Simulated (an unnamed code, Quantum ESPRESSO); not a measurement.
# Ir(100), 5 layers, one monolayer of Co on bridge sites: vacuum level and surface dipole, part 10 of 10

Wanted: work functions and the surface dipole of Ir(100), 5 layers, one monolayer of Co on bridge sites at several levels, with their cost.

Quantum ESPRESSO 7.5; plane-wave DFT, PBE, GBRV ultrasoft pseudopotentials; geometry and cross-check by the unnamed code with PAW datasets.

So far. Step 17 (Self-consistent run: PW91, GBRV ultrasoft): The upper face goes from 4.353 eV (PBE, GBRV) to 4.377 eV, a change of +0.024 eV. Step 21 (SCF with pw.x, with smearing = fd and degauss = 0.01): The message: “c_bands (1): too many bands are not converged”. The message is a late symptom: the SCF loop had diverged, with an estimated accuracy of 1.19e+04 Ry in its last cycle.

## (22) Ground state, with ecutwfc = 8 and ecutrho = 56

One more run, with a changed input.

Contents of esm.bad.in:

```
&control
  prefix = 'esm.bad'
  outdir = './out'
  pseudo_dir = './pseudo'
  calculation = 'scf'
  tprnfor = .true.
/
&system
  ibrav = 0
  nat = 6
  ntyp = 2
  ecutwfc = 8
  ecutrho = 56
  occupations = 'smearing'
  smearing = 'mv'
  degauss = 0.02
  assume_isolated = 'esm'
  esm_bc = 'bc1'
/
&electrons
  conv_thr = 1e-07
  mixing_beta = 0.4
  electron_maxstep = 100
  mixing_mode = 'local-TF'
/
ATOMIC_SPECIES
  Ir  192.2170  ir_pbe_v1.2.uspp.F.UPF
  Co  58.9332  co_pbe_v1.2.uspp.F.UPF
CELL_PARAMETERS angstrom
  2.71529003980000 0.00000000000000 0.00000000000000
  0.00000000000000 2.71529003980000 0.00000000000000
  0.00000000000000 0.00000000000000 26.68000000000000
ATOMIC_POSITIONS crystal
  Ir  0.000000000000 0.000000000000 -0.181805035141
  Ir  0.500000000000 0.500000000000 -0.109841017141
  Ir  0.000000000000 0.000000000000 -0.037876999141
  Ir  0.500000000000 0.500000000000 0.036416219551
  Ir  0.000000000000 0.000000000000 0.108221843622
  Co  0.500000000000 0.000000000000 0.181805035141
K_POINTS automatic
  10 10 1 0 0 0
```

Run with:

```
$ OMP_NUM_THREADS=1 mpirun -n 4 pw.x -nk 4 -in esm.bad.in > esm.bad.out
```

What it wrote:

```text
[banner, memory and clock lines left out]
Program PWSCF v.7.5 starts
[citation notice left out]

[...]
Message from routine setup:
[...]
bravais-lattice index     =            0
     lattice parameter (alat)  =       5.1312  a.u.
     unit-cell volume          =    1327.4399 (a.u.)^3
     number of atoms/cell      =            6
     number of atomic types    =            2
     number of electrons       =        92.00
     number of Kohn-Sham states=           55
     kinetic-energy cutoff     =       8.0000  Ry
     charge density cutoff     =      56.0000  Ry
     scf convergence threshold =      1.0E-07
     mixing beta               =       0.4000
     number of iterations used =            8  local-TF  mixing
     Exchange-correlation= SLA  PW   PBE  PBE
                           (   1   4   3   4   0   0   0)

     Effective Screening Medium Method
     Boundary Conditions: Vacuum-Slab-Vacuum
     total charge in unit cell        =   0.0000
     grid points for fit at edges     =        4

[...]
PseudoPot. # 1 for Ir read from file:
     ./pseudo/ir_pbe_v1.2.uspp.F.UPF
     Pseudo is Ultrasoft + core correction, Zval = 15.0
     Generated by new atomic code, or converted to UPF format
     Using radial grid of  983 points,  7 beta functions with:
                l(1) =   0
                l(2) =   0
                l(3) =   1
                l(4) =   1
                l(5) =   1
                l(6) =   2
                l(7) =   2
     Q(r) pseudized with  8 coefficients,  rinner =    1.400   1.400   1.400
                                                       1.400   1.400

     PseudoPot. # 2 for Co read from file:
     ./pseudo/co_pbe_v1.2.uspp.F.UPF
     Pseudo is Ultrasoft + core correction, Zval = 17.0
     Generated by new atomic code, or converted to UPF format
     Using radial grid of  863 points,  6 beta functions with:
                l(1) =   0
                l(2) =   0
                l(3) =   1
                l(4) =   1
                l(5) =   2
                l(6) =   2
     Q(r) pseudized with  8 coefficients,  rinner =    1.200   1.200   1.200
                                                       1.200   1.200

     atomic species   valence    mass     pseudopotential
     Ir               15.00   192.21700     Ir( 1.00)
     Co               17.00    58.93320     Co( 1.00)

      4 Sym. Ops. (no inversion) found

[...]
number of k points=    36  Marzari-Vanderbilt smearing, width (Ry)=  0.0200
[...]
Dense  grid:     9385 G-vectors     FFT dimensions: (  15,  15, 125)

     Smooth grid:     4135 G-vectors     FFT dimensions: (   9,   9,  96)

     Check: negative core charge=   -0.001925

     Initial potential from superposition of free atoms

     starting charge      88.4998, renormalised to      92.0000

     negative rho (up, down):  2.375E+00 0.000E+00
     Starting wfcs are   73 randomized atomic wfcs

     Self-consistent Calculation

     iteration #  1     ecut=     8.00 Ry     beta= 0.40
     Davidson diagonalization with overlap
     c_bands:  1 eigenvalues not converged
     c_bands:  1 eigenvalues not converged
     ethr =  1.00E-02,  avg # of iterations = 18.0

     negative rho (up, down):  2.746E+00 0.000E+00

     total energy              =    -924.66512595 Ry
     estimated scf accuracy    <    4858.25975559 Ry

     iteration #  2     ecut=     8.00 Ry     beta= 0.40
[...]
c_bands:  2 eigenvalues not converged
     c_bands:  3 eigenvalues not converged
     c_bands:  3 eigenvalues not converged
     c_bands:  2 eigenvalues not converged
[...]
negative rho (up, down):  2.513E+00 0.000E+00

[...]
total energy              =    -877.04066187 Ry
     estimated scf accuracy    <    8237.47484178 Ry

     iteration #  3     ecut=     8.00 Ry     beta= 0.40
[...]
c_bands:  1 eigenvalues not converged
     c_bands:  1 eigenvalues not converged
     c_bands:  1 eigenvalues not converged
[...]
negative rho (up, down):  3.654E+00 0.000E+00

[...]
total energy              =   -1023.68449203 Ry
     estimated scf accuracy    <    2904.16609271 Ry

     iteration #  4     ecut=     8.00 Ry     beta= 0.40
[...]
negative rho (up, down):  2.246E+00 0.000E+00

[...]
total energy              =   -1076.74361464 Ry
     estimated scf accuracy    <     316.17220255 Ry

     iteration #  5     ecut=     8.00 Ry     beta= 0.40
[...]
negative rho (up, down):  1.732E+00 0.000E+00

[...]
total energy              =   -1094.94712451 Ry
     estimated scf accuracy    <     577.91678806 Ry

     iteration #  6     ecut=     8.00 Ry     beta= 0.40
[...]
c_bands:  1 eigenvalues not converged
     c_bands:  1 eigenvalues not converged
     c_bands:  1 eigenvalues not converged
     c_bands:  1 eigenvalues not converged
     c_bands:  1 eigenvalues not converged
     c_bands:  4 eigenvalues not converged
     c_bands:  2 eigenvalues not converged
[...]
negative rho (up, down):  1.789E+00 0.000E+00

[...]
total energy              =   -1111.21922690 Ry
     estimated scf accuracy    <    2740.18368769 Ry

[...]
iteration # 53     ecut=     8.00 Ry     beta= 0.40
[...]
negative rho (up, down):  4.525E-01 0.000E+00

[...]
total energy              =   -1074.56274672 Ry
     estimated scf accuracy    <       0.00000733 Ry

     iteration # 54     ecut=     8.00 Ry     beta= 0.40
[...]
negative rho (up, down):  4.526E-01 0.000E+00

[...]
total energy              =   -1074.56217334 Ry
     estimated scf accuracy    <       0.00000093 Ry

     iteration # 55     ecut=     8.00 Ry     beta= 0.40
[...]
negative rho (up, down):  4.526E-01 0.000E+00

[...]
total energy              =   -1074.56201560 Ry
     estimated scf accuracy    <       0.00000027 Ry

     iteration # 56     ecut=     8.00 Ry     beta= 0.40
[...]
negative rho (up, down):  4.526E-01 0.000E+00

[...]
End of self-consistent calculation

          k = 0.0000 0.0000 0.0000 (   529 PWs)   bands (ev):

  -199.3130-109.3686-108.6016-100.6825 -74.7598 -74.7558 -74.2982 -74.2840
   -73.3306 -73.2929 -70.1808 -69.7221 -68.7977 -68.4118 -68.0550 -67.0757
   -65.2011 -61.3601 -61.1948 -34.4209 -33.1124 -31.5882 -31.1945 -31.0210
   -30.5212 -30.2477 -29.6160 -29.2104 -28.5246 -24.5568 -24.3969 -24.3383
   -22.7253 -22.5927 -21.6441 -21.5745 -21.5524 -21.5291 -21.4491 -21.1550
   -20.8290 -20.5502 -20.5108 -20.0186 -19.9293 -19.7464 -18.6338 -18.1828
   -18.1069 -17.5172 -16.8579 -15.9949 -15.8331 -14.5993 -14.5081

          k = 0.0000 0.1000 0.0000 (   519 PWs)   bands (ev):

  -198.7236-108.7328-103.6724-101.4142 -73.6984 -73.1837 -71.4820 -71.1941
   -70.7873 -70.4044 -69.7148 -68.9150 -68.5508 -67.4404 -67.4123 -66.8933
   -66.6572 -66.4923 -65.5525 -34.1460 -32.8462 -30.8639 -30.6437 -29.7455
   -29.4120 -28.3551 -27.9302 -26.8514 -26.5617 -24.3926 -23.8731 -23.6872
   -23.0063 -22.4610 -22.3821 -21.9706 -21.6266 -21.1433 -20.6550 -20.4868
   -20.2667 -20.2285 -19.9036 -19.5539 -19.2000 -18.9135 -18.8241 -18.3090
   -17.8531 -17.5663 -17.4912 -17.0166 -16.5898 -15.9326 -14.6726

[...]
the Fermi energy is   -18.0257 ev

!    total energy              =   -1074.56175109 Ry
     estimated scf accuracy    <       0.00000009 Ry
     smearing contrib. (-TS)   =      -0.00091867 Ry
     internal energy E=F+TS    =   -1074.56083242 Ry

     The total energy is F=E-TS. E is the sum of the following terms:
     one-electron contribution =   29883.32506612 Ry
     hartree contribution      =  -15034.00338410 Ry
     xc contribution           =    -257.05534659 Ry
     ewald contribution        =  -15666.82716785 Ry

     convergence has been achieved in  56 iterations

     negative rho (up, down):  4.526E-01 0.000E+00

     Forces acting on atoms (cartesian axes, Ry/au):

     atom    1 type  1   force =     0.00000000    0.00000000   -0.71445956
     atom    2 type  1   force =     0.00000000    0.00000000    0.01707089
     atom    3 type  1   force =     0.00000000    0.00000000    0.05585841
     atom    4 type  1   force =     0.00000000    0.00000000    0.02030991
     atom    5 type  1   force =     0.00000000    0.00000000    1.47729882
     atom    6 type  2   force =     0.00000000    0.00000000   -0.84078492

     Total force =     1.844887     Total SCF correction =     0.002908

[...]
```

Residual by cycle:

cycle, log10 residual and a bar from the least value:
```
        1        3.7 ##############################
        6        3.4 #############################
       11        2.4 ##########################
       16        2.2 ##########################
       21        1.5 ########################
       26        0.2 ####################
       31       -0.4 ###################
       36       -0.7 ##################
       41       -2.8 ############
       46       -3.3 ###########
       51       -5.2 #####
       56       -7.0
```

The cycle converged. A setting was moved off its sound value on purpose, so this run is a test.

The fault put into the input: a cutoff far too low (system.ecutwfc = 8 and system.ecutrho = 56).

Beside the run it was changed from:

```tsv
quantity	this run	unchanged run	difference
vacuum line at the upper end of the cell, over the Fermi level (eV)	21.18	4.353	17
vacuum line at the lower end of the cell, over the Fermi level (eV)	16.54	5.538	11
free energy (eV)	-14620.16	-16423.79	1804
SCF iterations	56	23
```

The free energy moves by +3e+05 meV an atom.

This run starts from superposed atoms, the unchanged one from a saved density, so their iteration counts don't compare.

Levels move by up to 16830 meV, so the change matters at the level of the results.

## (23) The arithmetic

In the first self-consistent run, on its own zero, the Fermi level is 7.077 eV and the upper vacuum level 11.423 eV: φ = 11.423 − (7.077) = 4.346 eV.

The dipole of 0.2341 D is 0.0487 e Å (1 D = 0.20819 e Å). A dipole layer steps the potential by e p/(ε₀A), with e/ε₀ = 180.95 V Å: 180.95 × 0.0487 / 7.373 = 1.196 eV, against 1.196 eV between the two work functions.

## (24) What came out

```yaml
work_function_of_the_covered_face_pbe_gbrv: 4.35 eV
work_function_of_the_bare_face_pbe_gbrv: 5.54 eV
covered_face_by_esm: 4.35 eV
dipole_along_the_normal: 0.0487 e·Å
covered_face_by_dft: 4.33 eV
```

In words: At the first level (PBE, GBRV ultrasoft) the work function comes to 4.35 eV on the upper face and 5.54 eV on the lower. The Co layer ends 1.96 Å above the top metal plane and lowers the work function by 1.20 eV against the bare face. This is the step −180.95 p/A = -1.20 eV of the slab's dipole p = 0.04874 e Å, which the dipole correction builds in. The bare face is held at bulk positions, so it is no relaxed clean surface. ESM differs from the periodic treatment by +7 meV on the upper face and -4 meV on the lower. Over the levels tried, the uncorrected run apart, the upper face spans 4.32 eV (QE PBE SPMS norm-conserving, ESM bc1) to 4.51 eV (QE vdW-DF-cx GBRV ultrasoft, ESM bc1). Without a correction the vacuum potential slopes by 90 meV/Å, so no single vacuum level can be read. Quantum ESPRESSO and the unnamed code give 4.35 and 4.33 eV for the upper face, which agree. The unnamed code ran with Fermi-Dirac smearing of 0.1 eV against cold smearing of 0.02 Ry, which alone can move a level by some tens of meV. With 10×10 points and so few layers the values hold to some 0.05 to 0.1 eV. The slab is cut at a tabulated measured bulk lattice constant, given to two decimals. A full 1×1 monolayer may not be the stable structure at this coverage. Spin-orbit coupling is left out; depending on the atoms that carry the levels of interest, it can split and shift them by tenths of an eV to an eV or more. The runs have no spin polarisation, although Co can carry a moment.

[Logs are printed without paths, hosts, clocks, repeated set-up lines and the standing remarks that a program may print on its own settings, such as how far it seeks lower states.]

[Hosts, paths, dates, database ids (printed as entryN), source tags and the programs' standing remarks are cut or masked in the printed files.]

[Maps of the electrostatic potential energy from the unnamed code leave out the sawtooth potential of an applied field or a dipole correction, so their vacuum need not be flat; planar profiles and work functions include it.]
